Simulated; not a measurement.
# Transmission past a defect: SiC wire along [110], 4 atoms a period, H-terminated, Mn in place of one edge or surface Si, part 2 of 5

Aim: how much does this defect scatter, and at which energies?

DFT PBE, plane waves, PAW; relaxation of a wire's period (the session's first sound run).

So far. Step 2 (Relaxing the period): The cell's length comes to 3.138 Å with spin left out.

## (3) Bands of the perfect wire

This step: DFT PBE, plane waves, PAW; channels and complex bands of a perfect wire.

At the relaxed period the Bloch states of the perfect wire are found at each energy: those that move forward count the open channels, and those that decay describe how a disturbance dies away inside the wire itself. An energy step of 0.035 eV is under the 0.039 eV that the program asks for its thermal average at 300 K.

Contents of input.yaml:

```yaml
crystal:
  lattice:
    - [11.58, 0.0, 0.0]
    - [0.0, 10.749, 0.0]
    - [0.0, 0.0, 3.1384471262]
  atoms:
    - { symbol: H, position: [0.287120246, 0.53706541, 0.0] }
    - { symbol: Si, position: [0.367589594, 0.428076052, 0.0] }
    - { symbol: C, position: [0.65061819, 0.570227072, 0.0] }
    - { symbol: H, position: [0.707816418, 0.652152796, 0.0] }
    - { symbol: H, position: [0.706842532, 0.487419408, 0.0] }
    - { symbol: C, position: [0.458408212, 0.433441899, 0.5] }
    - { symbol: H, position: [0.488619038, 0.687049105, 0.5] }
    - { symbol: H, position: [0.511971577, 0.348164295, 0.5] }
    - { symbol: Si, position: [0.560481325, 0.570918001, 0.5] }
    - { symbol: H, position: [0.295578739, 0.312101722, 0.0] }
kpoints:
  mp_grid: { grid: [1, 1, 26] }
scf:
  occupations: { method: fermi_dirac, width: 0.05 }
hamiltonian:
  xc: pbe
output:
  transmission:
    e_range: [-1.26, 1.26]
    de: 0.035
    kmesh: [1, 1]
    reduced_basis: true
    leads: [[0, 0]]
basis:
  ecutwfc: "350 eV"
```

The run is started by

```sh
$ dft run input.yaml --threads 4 --pin off --max-ram 16384MiB --backend cpu --events-out ev --progress --plain --runs-dir out
```

Numbers of over 12 decimals in the logs are rounded to 6 here.

What it wrote:

```text
Warning: basis.ecutwfc = 350 eV is below the records' recommended 420 eV, and the density's cutoff is lower with it unless basis.ecutrho_ratio is high enough to keep the records' density cutoff: compare with a run at a higher cutoff
[...]
Crystal: 10 atoms, lattice volume = 390.653 Å³
Basis set: ecut = 350 eV, 5807 PW (Γ)
Bands: 21, of which v1, the nominal top of the filled ones, is band 11 counted from 1 (10 counted from 0)
Symmetry: 2 space group operations
[...]
k-points: 14 of 26
[...]
SCF iter   1: F=—  HF=-1869.822642 eV  |F-HF|=—  |Δ(HF+E_count)|=         —  Δρ=2.05e-3  dr2=2.11e-2  ethr=1.77e-3  ⟨swp⟩=8.3  Hψ=2177  notcnv=0  defer=5
[...]
SCF iter   7: F=-1869.833926 eV  HF=-1869.833926 eV  |F-HF|=2.05e-9  |Δ(HF+E_count)|=   2.77e-7  Δρ=2.06e-6  dr2=2.08e-8  ethr=4.55e-10  ⟨swp⟩=11.2  Hψ=1665  notcnv=0
SCF 1 converged in 7 iterations: F = -1869.833926 eV  dr2 = 2.08e-8
[...]
transmission: 4 of 24 steps passed
transmission: 8 of 24 steps passed
[...]
transmission: 24 of 24 steps passed
Second SCF, for the conductance: iteration 1, dr2 4.966e-8 eV
Second SCF, for the conductance: iteration 2, dr2 9.912e-9 eV
Second SCF, for the conductance: iteration 3, dr2 1.444e-9 eV
transmission: 4 of 24 steps passed
transmission: 8 of 24 steps passed
[...]
transmission: 24 of 24 steps passed
SCF converged after 7 iterations
Free energy (F): -1869.833926 eV
[...]
Internal energy: -1869.833926 eV  (E = F + TS)
E sigma→0 (E₀):  -1869.833926 eV
Fermi energy:    -1.755604 eV
[...]
--- Band table (eV; the first three rows and the last of 14) ---
  k-point 0: bands = [... 7 lower, -5.8229, -4.9581, -4.8722, -4.0606, 0.5556, 0.8145, 1.4274, 1.5343, ... 6 higher]
  k-point 1: bands = [... 7 lower, -5.8264, -5.0651, -4.8642, -4.1422, 0.6208, 0.8358, 1.4554, 1.5648, ... 6 higher]
  k-point 2: bands = [... 7 lower, -5.8472, -5.3058, -4.8938, -4.3601, 0.7806, 0.9005, 1.5284, 1.6495, ... 6 higher]
  k-point 13: bands = [... 7 lower, -6.2245, -6.1966, -5.8876, -5.7795, 1.2356, 1.2996, 2.8804, 2.8970, ... 6 higher]
--- Transmission ---
  basis      : 911 plane waves across, 4 finite elements along
  points     : 1, standing for a mesh of 1 x 1
  filling    : by a second SCF (3 iterations) under fermi_dirac of width 0.025852 eV on a mesh of 1 x 1 x 41, whose Fermi level is -1.753992 eV
  energies   : 73 from -1.260000 to 1.260000 eV about the Fermi level, 0.035000 eV apart; the leads are filled to 0.000000 eV, and channels, transmission and decay are at 0.000000 eV
  crystal 0  : H6Si2C2, at the sites [0, 0], period 3.1384 Å: whole cells are its period
    offset         : up to 0.0000 Å between an atom of the period and one for which it stands
    channels       : 0.000000e0 a spin
    conductance    : none, crystal 0 has no channel at the energies, or these end too early or step too widely for 300 K: set another output.transmission.e_range or a lower de, or, where they end at an eighth of basis.ecutwfc, a higher one
    slowest decay  : 0.2779 /Å at (0.0000, 0.0000)
```

It took 3.7 min on 4 threads of Arm Neoverse V1, shared host; peak memory 1.1 GiB; 13 min of CPU time.

Numbers from this step:

```yaml
channels_at_the_energy_nearest_the_fermi_level_one_spin: 0
slowest_decay_in_the_lead_at_the_energy_nearest_the_fermi_level: 0.2779 Å⁻¹
band_gap: 4.616 eV
```

The open channels of the lead, one spin stays at 0 for energy from -1.26 to 1.26 eV.

The slowest values at each energy, most degenerate partners merged, listed up to 1.5 1/Å. Im kz of the slowest decaying states against energy, zero at the Fermi level:

| energy (eV) | decay 1 (Å⁻¹) | decay 2 (Å⁻¹) | decay 3 (Å⁻¹) | decay 4 (Å⁻¹) |
| --- | --- | --- | --- | --- |
| -1.190 | 0.239 | 0.272 | 0.629 | 0.656 |
| -1.085 | 0.246 | 0.274 | 0.629 | 0.655 |
| -1.015 | 0.251 | 0.275 | 0.629 | 0.653 |
| -0.910 | 0.257 | 0.277 | 0.629 | 0.651 |
| -0.805 | 0.263 | 0.279 | 0.628 | 0.649 |
| -0.700 | 0.268 | 0.280 | 0.627 | 0.646 |
| -0.595 | 0.272 | 0.280 | 0.625 | 0.643 |
| -0.490 | 0.276 | 0.281 | 0.623 | 0.640 |
| -0.385 | 0.279 | 0.282 | 0.621 | 0.636 |
| -0.315 | 0.280 | 0.283 | 0.620 | 0.633 |
| -0.210 | 0.280 | 0.285 | 0.617 | 0.629 |
| -0.105 | 0.279 | 0.288 | 0.614 | 0.625 |
| 0.000 | 0.278 | 0.290 | 0.610 | 0.621 |
| 0.105 | 0.276 | 0.292 | 0.606 | 0.616 |
| 0.210 | 0.275 | 0.293 | 0.602 | 0.611 |
| 0.315 | 0.272 | 0.294 | 0.598 | 0.605 |
| 0.385 | 0.271 | 0.294 | 0.594 | 0.602 |
| 0.490 | 0.268 | 0.295 | 0.589 | 0.596 |
| 0.595 | 0.265 | 0.295 | 0.584 | 0.590 |
| 0.700 | 0.261 | 0.295 | 0.578 | 0.583 |
| 0.805 | 0.257 | 0.294 | 0.572 | 0.576 |
| 0.910 | 0.252 | 0.293 | 0.566 | 0.569 |
| 1.015 | 0.247 | 0.292 | 0.559 | 0.561 |
| 1.085 | 0.243 | 0.291 | 0.554 | 0.556 |
| 1.190 | 0.237 | 0.289 | 0.547 | 0.548 |

By hand: a barrier of this wire, of length L, would pass T ∝ exp(−2κL) at this energy; with κ = 0.278 Å⁻¹ one decade takes ln 10 / (2κ) = 4.14 Å.

At the computed energy nearest the Fermi level there are 0 channels a spin; the gap is 4.62 eV.

(Continued in part 3 of 5.)

[Logs are printed without paths, hosts, clocks, repeated set-up lines and the standing remarks that a program may print on its own settings, such as how far it seeks lower states.]

[Hosts, paths, dates, database ids (printed as entryN), source tags and the programs' standing remarks are cut or masked in the printed files.]
